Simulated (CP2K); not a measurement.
# NEXAFS of diethyl ether from linear-response TDDFT, part 2 of 2

Wanted: line positions and strengths at the C K edge of diethyl ether.

CP2K 2026.2; core excitations of diethyl ether by linear-response TDDFT with core-valence separation.

So far. Step 2 (Geometry): The optimisation converged. Bond lengths (Å): C1–C2 1.518, C2–O3 1.433, O3–C4 1.436, C4–C5 1.527, C–H 1.098 to 1.108. Step 4 (GW2X correction, C K edge): Against PBEh(45%) in aug-cc-pVDZ, the leading lines move by +6.46 eV (C1, to 290.02) and +6.26 eV (C2, to 291.23).

**5. Another functional, C K edge**

Level of this step: core excitations by linear-response TDDFT with core-valence separation, all-electron GAPW, PBEh(60%) (CP2K).

Changed: functional from PBEh(45%) to PBEh(60%).

run.inp reads:

```
&GLOBAL
  PROJECT mol
  RUN_TYPE ENERGY
  PRINT_LEVEL LOW
  PREFERRED_DIAG_LIBRARY SCALAPACK
&END GLOBAL
&FORCE_EVAL
  &DFT
    BASIS_SET_FILE_NAME EMSL_BASIS_SETS
    POTENTIAL_FILE_NAME POTENTIAL
    AUTO_BASIS RI_XAS MEDIUM
    CHARGE 0
    &MGRID
      CUTOFF 300
      REL_CUTOFF 50
      NGRIDS 5
    &END MGRID
    &QS
      METHOD GAPW
    &END QS
    &POISSON
      PERIODIC NONE
      PSOLVER WAVELET
    &END POISSON
    &SCF
      SCF_GUESS ATOMIC
      EPS_SCF 1.0E-07
      MAX_SCF 60
    &END SCF
    &XC
      &XC_FUNCTIONAL
        &HYB_GGA_XC_PBEH
          _BETA 0.60
        &END HYB_GGA_XC_PBEH
      &END XC_FUNCTIONAL
      &HF
        FRACTION 0.6
        &MEMORY
          MAX_MEMORY 6000
        &END MEMORY
      &END HF
    &END XC
    &XAS_TDP
      &DONOR_STATES
        DEFINE_EXCITED BY_INDEX
        ATOM_LIST 1 2
        STATE_TYPES 1s 1s
        N_SEARCH 5
        LOCALIZE
      &END DONOR_STATES
      TAMM_DANCOFF T
      N_EXCITED 30
      GRID C 150 200
      &KERNEL
        RI_REGION 3
        &XC_FUNCTIONAL
          &HYB_GGA_XC_PBEH
            _BETA 0.60
          &END HYB_GGA_XC_PBEH
        &END XC_FUNCTIONAL
        &EXACT_EXCHANGE
          FRACTION 0.6
        &END EXACT_EXCHANGE
      &END KERNEL
    &END XAS_TDP
    &LOCALIZE
    &END LOCALIZE
  &END DFT
  &SUBSYS
    &CELL
      ABC 14 14 14
      PERIODIC NONE
    &END CELL
    &TOPOLOGY
      &CENTER_COORDINATES
      &END CENTER_COORDINATES
    &END TOPOLOGY
    &COORD
      C     2.349616    0.273336   -0.080962
      C     0.867502    0.567929    0.063106
      O     0.210651   -0.620435    0.520340
      C    -1.202595   -0.451206    0.707654
      C    -2.001733   -0.453693   -0.593864
      H     2.775093   -0.049459    0.878397
      H     2.516487   -0.523627   -0.817570
      H     2.885351    1.172564   -0.414913
      H     0.698155    1.385015    0.791988
      H     0.446996    0.898847   -0.903968
      H    -1.392587    0.476535    1.280007
      H    -1.508552   -1.297847    1.337927
      H    -3.078459   -0.422643   -0.372760
      H    -1.796311   -1.367575   -1.167440
      H    -1.769616    0.412260   -1.227940
    &END COORD
    &KIND C
      BASIS_SET aug-cc-pVDZ
      POTENTIAL ALL
    &END KIND
    &KIND O
      BASIS_SET aug-cc-pVDZ
      POTENTIAL ALL
    &END KIND
    &KIND H
      BASIS_SET aug-cc-pVDZ
      POTENTIAL ALL
    &END KIND
  &END SUBSYS
&END FORCE_EVAL
```

Launch:

```console
OMP_NUM_THREADS=2 cp2k.psmp -i run.inp -o run.out
```

Numbers of over 12 decimals in the logs are rounded to 6 here.

The program printed:

```text
 [... SCF ...]
 Total energy:                                              -233.462283
 [...]
  # Start of calculations for donor state of type 1s for atom   1 of kind C
    The following localized MO(s) have been associated with the donor state(s)
    based on the overlap with the components of a minimal STO basis:
                                             Spin   MO index     overlap(sum)
                                                1          5          0.99182
[...]
Mulliken population analysis retricted to the associated MO(s) yields:
                                                  Spin  MO index     charge
                                                     1         3      0.993
    Calculations done:
    First singlet XAS excitation energy (eV):                289.503264
  !===========================================================================!
  !     End of TDDFPT driven X-rays absorption spectroscopy calculations      !
  !===========================================================================!
 ENERGY| Total FORCE_EVAL ( QS ) energy [hartree]           -233.462283
```

Run time: 1.7 min. Hardware: 2 threads of Arm Neoverse V1, shared host; peak memory 2.4 GiB.

Against PBEh(45%) in aug-cc-pVDZ, the leading lines move by +4.74 eV (C1, to 288.30) and +4.53 eV (C2, to 289.50); the strength of C1's goes from 0.0065 to 0.0111. The next line of C1 over the strength cut lies 0.65 eV higher, against 0.75.

**6. GW2X on another functional, C K edge**

Changed: functional from PBEh(45%) to PBEh(60%) and GW2X switched on. The orbitals of the earlier run with this functional and basis are copied in, so most of the SCF is skipped.

run.inp reads:

```
&GLOBAL
  PROJECT mol
  RUN_TYPE ENERGY
  PRINT_LEVEL LOW
  PREFERRED_DIAG_LIBRARY SCALAPACK
&END GLOBAL
&FORCE_EVAL
  &DFT
    BASIS_SET_FILE_NAME EMSL_BASIS_SETS
    POTENTIAL_FILE_NAME POTENTIAL
    AUTO_BASIS RI_XAS MEDIUM
    CHARGE 0
    &MGRID
      CUTOFF 300
      REL_CUTOFF 50
      NGRIDS 5
    &END MGRID
    &QS
      METHOD GAPW
    &END QS
    &POISSON
      PERIODIC NONE
      PSOLVER WAVELET
    &END POISSON
    &SCF
      SCF_GUESS RESTART
      EPS_SCF 1.0E-07
      MAX_SCF 60
    &END SCF
    &XC
      &XC_FUNCTIONAL
        &HYB_GGA_XC_PBEH
          _BETA 0.60
        &END HYB_GGA_XC_PBEH
      &END XC_FUNCTIONAL
      &HF
        FRACTION 0.6
        &MEMORY
          MAX_MEMORY 6000
        &END MEMORY
      &END HF
    &END XC
    &XAS_TDP
      &DONOR_STATES
        DEFINE_EXCITED BY_INDEX
        ATOM_LIST 1 2
        STATE_TYPES 1s 1s
        N_SEARCH 5
        LOCALIZE
      &END DONOR_STATES
      TAMM_DANCOFF T
      N_EXCITED 30
      GRID C 150 200
      &KERNEL
        RI_REGION 3
        &XC_FUNCTIONAL
          &HYB_GGA_XC_PBEH
            _BETA 0.60
          &END HYB_GGA_XC_PBEH
        &END XC_FUNCTIONAL
        &EXACT_EXCHANGE
          FRACTION 0.6
        &END EXACT_EXCHANGE
      &END KERNEL
      &GW2X
      &END GW2X
    &END XAS_TDP
    &LOCALIZE
    &END LOCALIZE
  &END DFT
  &SUBSYS
    &CELL
      ABC 14 14 14
      PERIODIC NONE
    &END CELL
    &TOPOLOGY
      &CENTER_COORDINATES
      &END CENTER_COORDINATES
    &END TOPOLOGY
    &COORD
      C     2.349616    0.273336   -0.080962
      C     0.867502    0.567929    0.063106
      O     0.210651   -0.620435    0.520340
      C    -1.202595   -0.451206    0.707654
      C    -2.001733   -0.453693   -0.593864
      H     2.775093   -0.049459    0.878397
      H     2.516487   -0.523627   -0.817570
      H     2.885351    1.172564   -0.414913
      H     0.698155    1.385015    0.791988
      H     0.446996    0.898847   -0.903968
      H    -1.392587    0.476535    1.280007
      H    -1.508552   -1.297847    1.337927
      H    -3.078459   -0.422643   -0.372760
      H    -1.796311   -1.367575   -1.167440
      H    -1.769616    0.412260   -1.227940
    &END COORD
    &KIND C
      BASIS_SET aug-cc-pVDZ
      POTENTIAL ALL
    &END KIND
    &KIND O
      BASIS_SET aug-cc-pVDZ
      POTENTIAL ALL
    &END KIND
    &KIND H
      BASIS_SET aug-cc-pVDZ
      POTENTIAL ALL
    &END KIND
  &END SUBSYS
&END FORCE_EVAL
```

The program printed:

```text
 [... SCF ...]
 Total energy:                                              -233.462283
 [...]
  # Start of calculations for donor state of type 1s for atom   1 of kind C
    The following localized MO(s) have been associated with the donor state(s)
    based on the overlap with the components of a minimal STO basis:
                                             Spin   MO index     overlap(sum)
                                                1          5          0.99182
[...]
3                        0.008489
      Final GW2X shift for this donor MO (eV):   0.866059
    Calculations done:
    First singlet XAS excitation energy (eV):                290.369323
    Ionization potentials for XPS (GW2X):                    293.419577
  !===========================================================================!
  !     End of TDDFPT driven X-rays absorption spectroscopy calculations      !
  !===========================================================================!
 ENERGY| Total FORCE_EVAL ( QS ) energy [hartree]           -232.163037
```

Wall time 35 s (2 threads); peak memory 2.5 GiB.

The closing ENERGY line (-232.163 Ha) differs from the SCF total energy (-233.462 Ha); it is printed after the GW2X step and isn't used here.

Against PBEh(45%) in aug-cc-pVDZ, the leading lines move by +5.79 eV (C1, to 289.35) and +5.40 eV (C2, to 290.37). The next line of C1 over the strength cut lies 0.65 eV higher, against 0.75.

```csv
atom,GW2X shift (eV),core ionisation energy (eV),leading line (eV),term value (eV)
C1,1.05,292.05,289.35,2.70
C2,0.87,293.42,290.37,3.05
```

**7. Another basis, C K edge**

Changed: basis from aug-cc-pVDZ to aug-pc-1.

run.inp reads:

```
&GLOBAL
  PROJECT mol
  RUN_TYPE ENERGY
  PRINT_LEVEL LOW
  PREFERRED_DIAG_LIBRARY SCALAPACK
&END GLOBAL
&FORCE_EVAL
  &DFT
    BASIS_SET_FILE_NAME EMSL_BASIS_SETS
    POTENTIAL_FILE_NAME POTENTIAL
    AUTO_BASIS RI_XAS MEDIUM
    CHARGE 0
    &MGRID
      CUTOFF 300
      REL_CUTOFF 50
      NGRIDS 5
    &END MGRID
    &QS
      METHOD GAPW
    &END QS
    &POISSON
      PERIODIC NONE
      PSOLVER WAVELET
    &END POISSON
    &SCF
      SCF_GUESS ATOMIC
      EPS_SCF 1.0E-07
      MAX_SCF 60
    &END SCF
    &XC
      &XC_FUNCTIONAL
        &HYB_GGA_XC_PBEH
          _BETA 0.45
        &END HYB_GGA_XC_PBEH
      &END XC_FUNCTIONAL
      &HF
        FRACTION 0.45
        &MEMORY
          MAX_MEMORY 6000
        &END MEMORY
      &END HF
    &END XC
    &XAS_TDP
      &DONOR_STATES
        DEFINE_EXCITED BY_INDEX
        ATOM_LIST 1 2
        STATE_TYPES 1s 1s
        N_SEARCH 5
        LOCALIZE
      &END DONOR_STATES
      TAMM_DANCOFF T
      N_EXCITED 30
      GRID C 150 200
      &KERNEL
        RI_REGION 3
        &XC_FUNCTIONAL
          &HYB_GGA_XC_PBEH
            _BETA 0.45
          &END HYB_GGA_XC_PBEH
        &END XC_FUNCTIONAL
        &EXACT_EXCHANGE
          FRACTION 0.45
        &END EXACT_EXCHANGE
      &END KERNEL
    &END XAS_TDP
    &LOCALIZE
    &END LOCALIZE
  &END DFT
  &SUBSYS
    &CELL
      ABC 14 14 14
      PERIODIC NONE
    &END CELL
    &TOPOLOGY
      &CENTER_COORDINATES
      &END CENTER_COORDINATES
    &END TOPOLOGY
    &COORD
      C     2.349616    0.273336   -0.080962
      C     0.867502    0.567929    0.063106
      O     0.210651   -0.620435    0.520340
      C    -1.202595   -0.451206    0.707654
      C    -2.001733   -0.453693   -0.593864
      H     2.775093   -0.049459    0.878397
      H     2.516487   -0.523627   -0.817570
      H     2.885351    1.172564   -0.414913
      H     0.698155    1.385015    0.791988
      H     0.446996    0.898847   -0.903968
      H    -1.392587    0.476535    1.280007
      H    -1.508552   -1.297847    1.337927
      H    -3.078459   -0.422643   -0.372760
      H    -1.796311   -1.367575   -1.167440
      H    -1.769616    0.412260   -1.227940
    &END COORD
    &KIND C
      BASIS_SET aug-pc-1
      POTENTIAL ALL
    &END KIND
    &KIND O
      BASIS_SET aug-pc-1
      POTENTIAL ALL
    &END KIND
    &KIND H
      BASIS_SET aug-pc-1
      POTENTIAL ALL
    &END KIND
  &END SUBSYS
&END FORCE_EVAL
```

The program printed:

```text
 [... SCF ...]
 Total energy:                                              -233.373478
 [...]
  # Start of calculations for donor state of type 1s for atom   1 of kind C
    The following localized MO(s) have been associated with the donor state(s)
    based on the overlap with the components of a minimal STO basis:
                                             Spin   MO index     overlap(sum)
                                                1          5          0.99299
[...]
Mulliken population analysis retricted to the associated MO(s) yields:
                                                  Spin  MO index     charge
                                                     1         3      0.996
    Calculations done:
    First singlet XAS excitation energy (eV):                284.732504
  !===========================================================================!
  !     End of TDDFPT driven X-rays absorption spectroscopy calculations      !
  !===========================================================================!
 ENERGY| Total FORCE_EVAL ( QS ) energy [hartree]           -233.373478
```

Elapsed: 93 s, on 2 threads; peak memory 2.4 GiB.

Against PBEh(45%) in aug-cc-pVDZ, the leading lines move by -0.26 eV (C1, to 283.30) and -0.24 eV (C2, to 284.73).

```csv
atom,energy (eV),states,"strength, one atom"
C1 (bonded to C and 3 H),283.30,1,0.0065
,284.02,1,0.0138
,284.06,1,0.0144
,284.31,1,0.0048
"C2 (bonded to C, O and 2 H)",284.73,1,0.0177
,285.31,1,0.0226
,285.56,1,0.0251
,285.82,1,0.0028
```

**8. Full TDDFT, C K edge**

Changed: the Tamm–Dancoff approximation dropped. The orbitals of the earlier run with this functional and basis are copied in, so most of the SCF is skipped.

run.inp reads:

```
&GLOBAL
  PROJECT mol
  RUN_TYPE ENERGY
  PRINT_LEVEL LOW
  PREFERRED_DIAG_LIBRARY SCALAPACK
&END GLOBAL
&FORCE_EVAL
  &DFT
    BASIS_SET_FILE_NAME EMSL_BASIS_SETS
    POTENTIAL_FILE_NAME POTENTIAL
    AUTO_BASIS RI_XAS MEDIUM
    CHARGE 0
    &MGRID
      CUTOFF 300
      REL_CUTOFF 50
      NGRIDS 5
    &END MGRID
    &QS
      METHOD GAPW
    &END QS
    &POISSON
      PERIODIC NONE
      PSOLVER WAVELET
    &END POISSON
    &SCF
      SCF_GUESS RESTART
      EPS_SCF 1.0E-07
      MAX_SCF 60
    &END SCF
    &XC
      &XC_FUNCTIONAL
        &HYB_GGA_XC_PBEH
          _BETA 0.45
        &END HYB_GGA_XC_PBEH
      &END XC_FUNCTIONAL
      &HF
        FRACTION 0.45
        &MEMORY
          MAX_MEMORY 6000
        &END MEMORY
      &END HF
    &END XC
    &XAS_TDP
      &DONOR_STATES
        DEFINE_EXCITED BY_INDEX
        ATOM_LIST 1 2
        STATE_TYPES 1s 1s
        N_SEARCH 5
        LOCALIZE
      &END DONOR_STATES
      TAMM_DANCOFF F
      N_EXCITED 30
      GRID C 150 200
      &KERNEL
        RI_REGION 3
        &XC_FUNCTIONAL
          &HYB_GGA_XC_PBEH
            _BETA 0.45
          &END HYB_GGA_XC_PBEH
        &END XC_FUNCTIONAL
        &EXACT_EXCHANGE
          FRACTION 0.45
        &END EXACT_EXCHANGE
      &END KERNEL
    &END XAS_TDP
    &LOCALIZE
    &END LOCALIZE
  &END DFT
  &SUBSYS
    &CELL
      ABC 14 14 14
      PERIODIC NONE
    &END CELL
    &TOPOLOGY
      &CENTER_COORDINATES
      &END CENTER_COORDINATES
    &END TOPOLOGY
    &COORD
      C     2.349616    0.273336   -0.080962
      C     0.867502    0.567929    0.063106
      O     0.210651   -0.620435    0.520340
      C    -1.202595   -0.451206    0.707654
      C    -2.001733   -0.453693   -0.593864
      H     2.775093   -0.049459    0.878397
      H     2.516487   -0.523627   -0.817570
      H     2.885351    1.172564   -0.414913
      H     0.698155    1.385015    0.791988
      H     0.446996    0.898847   -0.903968
      H    -1.392587    0.476535    1.280007
      H    -1.508552   -1.297847    1.337927
      H    -3.078459   -0.422643   -0.372760
      H    -1.796311   -1.367575   -1.167440
      H    -1.769616    0.412260   -1.227940
    &END COORD
    &KIND C
      BASIS_SET aug-cc-pVDZ
      POTENTIAL ALL
    &END KIND
    &KIND O
      BASIS_SET aug-cc-pVDZ
      POTENTIAL ALL
    &END KIND
    &KIND H
      BASIS_SET aug-cc-pVDZ
      POTENTIAL ALL
    &END KIND
  &END SUBSYS
&END FORCE_EVAL
```

The program printed:

```text
 [... SCF ...]
 Total energy:                                              -233.436406
 [...]
  # Start of calculations for donor state of type 1s for atom   1 of kind C
    The following localized MO(s) have been associated with the donor state(s)
    based on the overlap with the components of a minimal STO basis:
                                             Spin   MO index     overlap(sum)
                                                1          5          0.99066
[...]
Mulliken population analysis retricted to the associated MO(s) yields:
                                                  Spin  MO index     charge
                                                     1         3      0.992
    Calculations done:
    First singlet XAS excitation energy (eV):                284.973516
  !===========================================================================!
  !     End of TDDFPT driven X-rays absorption spectroscopy calculations      !
  !===========================================================================!
 ENERGY| Total FORCE_EVAL ( QS ) energy [hartree]           -233.436406
```

The job ended after 32 s (2 threads; peak memory 2.4 GiB; 58 s of CPU time).

Against PBEh(45%) in aug-cc-pVDZ, the leading lines stay where they were.

**9. Scalar relativity, C K edge**

Changed: relativity from none to ZORA.

run.inp reads:

```
&GLOBAL
  PROJECT mol
  RUN_TYPE ENERGY
  PRINT_LEVEL LOW
  PREFERRED_DIAG_LIBRARY SCALAPACK
&END GLOBAL
&FORCE_EVAL
  &DFT
    BASIS_SET_FILE_NAME EMSL_BASIS_SETS
    POTENTIAL_FILE_NAME POTENTIAL
    AUTO_BASIS RI_XAS MEDIUM
    CHARGE 0
    &MGRID
      CUTOFF 300
      REL_CUTOFF 50
      NGRIDS 5
    &END MGRID
    &QS
      METHOD GAPW
    &END QS
    &POISSON
      PERIODIC NONE
      PSOLVER WAVELET
    &END POISSON
    &SCF
      SCF_GUESS ATOMIC
      EPS_SCF 1.0E-07
      MAX_SCF 60
    &END SCF
    &RELATIVISTIC
      METHOD ZORA
      ZORA_TYPE MP
      TRANSFORMATION ATOM
    &END RELATIVISTIC
    &XC
      &XC_FUNCTIONAL
        &HYB_GGA_XC_PBEH
          _BETA 0.45
        &END HYB_GGA_XC_PBEH
      &END XC_FUNCTIONAL
      &HF
        FRACTION 0.45
        &MEMORY
          MAX_MEMORY 6000
        &END MEMORY
      &END HF
    &END XC
    &XAS_TDP
      &DONOR_STATES
        DEFINE_EXCITED BY_INDEX
        ATOM_LIST 1 2
        STATE_TYPES 1s 1s
        N_SEARCH 5
        LOCALIZE
      &END DONOR_STATES
      TAMM_DANCOFF T
      N_EXCITED 30
      GRID C 150 200
      &KERNEL
        RI_REGION 3
        &XC_FUNCTIONAL
          &HYB_GGA_XC_PBEH
            _BETA 0.45
          &END HYB_GGA_XC_PBEH
        &END XC_FUNCTIONAL
        &EXACT_EXCHANGE
          FRACTION 0.45
        &END EXACT_EXCHANGE
      &END KERNEL
    &END XAS_TDP
    &LOCALIZE
    &END LOCALIZE
  &END DFT
  &SUBSYS
    &CELL
      ABC 14 14 14
      PERIODIC NONE
    &END CELL
    &TOPOLOGY
      &CENTER_COORDINATES
      &END CENTER_COORDINATES
    &END TOPOLOGY
    &COORD
      C     2.349616    0.273336   -0.080962
      C     0.867502    0.567929    0.063106
      O     0.210651   -0.620435    0.520340
      C    -1.202595   -0.451206    0.707654
      C    -2.001733   -0.453693   -0.593864
      H     2.775093   -0.049459    0.878397
      H     2.516487   -0.523627   -0.817570
      H     2.885351    1.172564   -0.414913
      H     0.698155    1.385015    0.791988
      H     0.446996    0.898847   -0.903968
      H    -1.392587    0.476535    1.280007
      H    -1.508552   -1.297847    1.337927
      H    -3.078459   -0.422643   -0.372760
      H    -1.796311   -1.367575   -1.167440
      H    -1.769616    0.412260   -1.227940
    &END COORD
    &KIND C
      BASIS_SET aug-cc-pVDZ
      POTENTIAL ALL
    &END KIND
    &KIND O
      BASIS_SET aug-cc-pVDZ
      POTENTIAL ALL
    &END KIND
    &KIND H
      BASIS_SET aug-cc-pVDZ
      POTENTIAL ALL
    &END KIND
  &END SUBSYS
&END FORCE_EVAL
```

The program printed:

```text
 [... SCF ...]
 Total energy:                                              -233.590610
 [...]
  # Start of calculations for donor state of type 1s for atom   1 of kind C
    The following localized MO(s) have been associated with the donor state(s)
    based on the overlap with the components of a minimal STO basis:
                                             Spin   MO index     overlap(sum)
                                                1          5          0.98588
[...]
Mulliken population analysis retricted to the associated MO(s) yields:
                                                  Spin  MO index     charge
                                                     1         3      0.987
    Calculations done:
    First singlet XAS excitation energy (eV):                285.266381
  !===========================================================================!
  !     End of TDDFPT driven X-rays absorption spectroscopy calculations      !
  !===========================================================================!
 ENERGY| Total FORCE_EVAL ( QS ) energy [hartree]           -233.590610
```

It took 95 s on 2 threads; peak memory 2.4 GiB.

Against PBEh(45%) in aug-cc-pVDZ, the leading lines move by +0.30 eV (C1, to 283.86) and +0.30 eV (C2, to 285.27).

**10. The C K edge level by level**

```csv
level,exact exchange (%),C1 (eV),C2 (eV)
PBEh(45%),45,283.56,284.97
PBEh(60%),60,288.30,289.50
PBEh(45%) + GW2X,45,290.02,291.23
PBEh(60%) + GW2X,60,289.35,290.37
```

Leading lines.

**11. Outcome**

| Quantity | Value |
| --- | --- |
| C 1s ionisation energy, PBEh(45%) + GW2X | C1 291.95 and C2 293.26 eV |
| C K edge, leading lines, PBEh(45%) + GW2X | C1 290.02 eV and C2 291.23 eV |

In words: ZORA raises the C K line by 0.30 eV in this basis. With GW2X the ionisation energy of C1 follows the functional less (291.95 and 292.05 eV) than the term value does (1.93 and 2.70 eV). At the C K edge the leading line of C1 moves from 283.6 eV (PBEh(45%)) to 288.3 eV (PBEh(60%)); with GW2X it lies at 290.0 eV (PBEh(45%)) and 289.4 eV (PBEh(60%)). At PBEh(45%) + GW2X the leading lines run from C1 (bonded to C and 3 H) to C2 (bonded to C, O and 2 H) over 1.21 eV. Lines are vertical, at one geometry, with no vibrational structure. GW2X ionisation energies and lines can be off by 1 to 2 eV either way, and a good line position may hide errors that cancel. Atoms with the same bonds but other surroundings in this conformer are left out. These values hold no scalar relativity, about 0.1 eV for C 1s. Rydberg lines, and the discretised continuum above threshold, depend on the basis and the box.

[Banner, clock and machine lines of the logs are left out without a mark of their own.]

[Logs are printed without paths, hosts, clocks, repeated set-up lines and the standing remarks that a program may print on its own settings, such as how far it seeks lower states.]

[Hosts, paths, dates, database ids (printed as entryN), source tags and the programs' standing remarks are cut or masked in the printed files.]
